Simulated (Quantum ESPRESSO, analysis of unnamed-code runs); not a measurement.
Computed results, one entry a study.

**Vibrations at H_N in GaN (F-43m) from displaced atoms (Quantum ESPRESSO)**

The cell holds 54 atoms: 27 Ga, 26 N and 1 H. Its edges and angles: a = 9.640 Å, b = 9.640 Å, c = 9.640 Å, α = 60.0°, β = 60.0°, γ = 60.0°. It derives from GaN. Nearest the centre at fractional (0.417, 0.417, 0.417): H28 at 0.00 Å, Ga33 at 2.16 Å, Ga29 at 2.17 Å, Ga45 at 2.17 Å, Ga27 at 2.17 Å, N16 at 3.20 Å, N34 at 3.20 Å, N30 at 3.21 Å. The cell carries charge +1.

| Item | Value |
| --- | --- |
| method | Quantum ESPRESSO plane-wave DFT, PBE, GBRV 1.5 PBE potentials; relaxation of all atoms of a defect supercell at fixed charge in a uniform background (and 2 further levels or steps) |
| program | Quantum ESPRESSO 7.5 and analysis of the unnamed code runs 0.2.0 |
| settings of one run | cutoff 612.256 eV, 330 bands, valence N: 5.0, Ga: 19.0, H: 1.0 e, potential kinds N: us, Ga: us, H: us |
| cost | 31 runs, 36 min in all on 4 MPI ranks of AMD EPYC 9R45, shared host (the runs of this entry) |
| notes | The cell carries charge +1 in a uniform background. Limits: harmonic modes at zero temperature, one cell at the zone centre, and PBE’s own bond lengths, which move frequencies by a few per cent; hydrogen in a bridge or a short hydrogen bond is strongly anharmonic, and modes on the outer displaced atoms depend on the cut. |
| atoms displaced | 5 |
| highest modes | 574, 573 (2 modes), 288 (3 modes), 286 (2 modes) cm⁻¹ |
| highest mode lies on | H28, share 0.98 |

The highest mode lies at 574 cm⁻¹, with a share of 0.98 on H28. In the relaxed cell the nearest neighbours of H28 are Ga33 at 2.16 Å, Ga45 at 2.16 Å and Ga29 at 2.17 Å.

[Hosts, paths, dates, database ids (printed as entryN), source tags and the programs' standing remarks are cut or masked in the printed files.]
